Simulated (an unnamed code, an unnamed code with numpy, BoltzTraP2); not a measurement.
# Ba2TeSe (invented, CuAu-ordered zincblende type): Seebeck coefficient, 600 K against p-type doping, fitted and tested on a withheld row

System: Ba2TeSe (invented, CuAu-ordered zincblende type), 1 Se, 1 Te and 2 Ba in the cell, space group P-4m2. Cell as run: a = 5.352, b = 5.352, c = 7.561 Å, angles 90.0, 90.0, 90.0°, 4 atoms. From the study “Ba2TeSe (invented, CuAu-ordered zincblende type): band edges, effective masses and transport”.

Method: DFT PBE, scalar-relativistic, plane waves, PAW (unnamed code). Settings shared by all rows: cutoff 420 eV. Semilocal functionals usually give gaps that are too small, and light masses that are too light along with them. Spin–orbit coupling is left out, which can shift and split bands of the heavier elements. The structure was built on a prototype and is not known to exist; its stability against other structures was not tested.

Boltzmann transport in rigid bands with a constant relaxation time, without phonon drag. Mean of the diagonal.

Computed values, one withheld:

```
p-type doping (cm⁻³)  Seebeck coefficient, 600 K (μV/K)
            1.000e17                             1040.9
            1.000e18                              842.5
            3.000e18                              747.8
            1.000e19                                  ?
            3.000e19                              549.5
            1.000e20                              446.0
            3.000e20                              352.0
            1.000e21                              250.1
```

Q: Choose a law, fit it, and give the withheld Seebeck coefficient, 600 K (p-type doping = 1.000e19 cm⁻³).

**Law.** For a non-degenerate semiconductor the Seebeck coefficient moves by (k/e) ln 10 = 198 μV/K for each decade of carriers, a straight line in log10 n. Only rows with |S| over 200 μV/K (a picked bound, near the onset of degeneracy) and past any maximum of |S| are used. In symbols, S = c0 + c1 log10 n, with Seebeck coefficient, 600 K in μV/K.

**Fit.** Least squares on 7 rows: the means are 19.2044 for log10 n and 604.114 for the value; the sums about the means are Sxx = 12.39 and Sxy = -2451.67. So c1 = Sxy/Sxx = -197.874 and c0 = 604.114 − c1 × 19.2044 = 4404.18.

```
p-type doping (cm⁻³)  log10 n  computed      fit  computed − fit
            1.000e17       17    1040.9  1040.32            0.58
            1.000e18       18     842.5   842.45            0.05
            3.000e18   18.477     747.8   748.06           -0.26
            3.000e19   19.477     549.5   550.19           -0.69
            1.000e20       20     446.0   446.70           -0.70
            3.000e20   20.477     352.0   352.31           -0.31
            1.000e21       21     250.1   248.83            1.27
```

The slope is -198 μV/K a decade, 100 % of the non-degenerate 198.

**Prediction.** At p-type doping = 1.000e19 cm⁻³, log10 n = 19, so the law predicts 644.57 μV/K. The computed value is 644.1 μV/K, 0.47 below the prediction (0.1 % of it). The row lies between fitted rows, so this is an interpolation. The miss is smaller than the rms residual of the fit, 0.66.

Wall times in the study that this comes from, which may hold more runs than are used here (unnamed code, PBE, Ba2TeSe, 4 atoms, cutoff 420 eV), all on 2 threads of Intel Xeon Platinum 8488C (Sapphire Rapids), shared host:

| run | k-mesh | dense mesh | runs | wall time |
| --- | --- | --- | --- | --- |
| SCF | 4×4×4 | – | 1 | 3.7 s |
| cell relaxation | 4×4×4 | – | 1 | 23 s |
| cell relaxation | 6×6×4 | – | 2 | 15 to 40 s each |
| SCF | 6×6×4 | – | 1 | 16 s |
| SCF, dense-mesh levels and bands, from a saved state | 6×6×4 | 12×12×8 | 1 | 42 s |
| SCF and states at listed k-points, from a saved state | 6×6×4 | – | 1 | 59 s |

[Launcher and loader lines and one remark on files are left out of these logs.]

[Logs are printed without paths, hosts, clocks, repeated set-up lines and the standing remarks that a program may print on its own settings, such as how far it seeks lower states.]

[Hosts, paths, dates, database ids (printed as entryN), source tags and the programs' standing remarks are cut or masked in the printed files.]
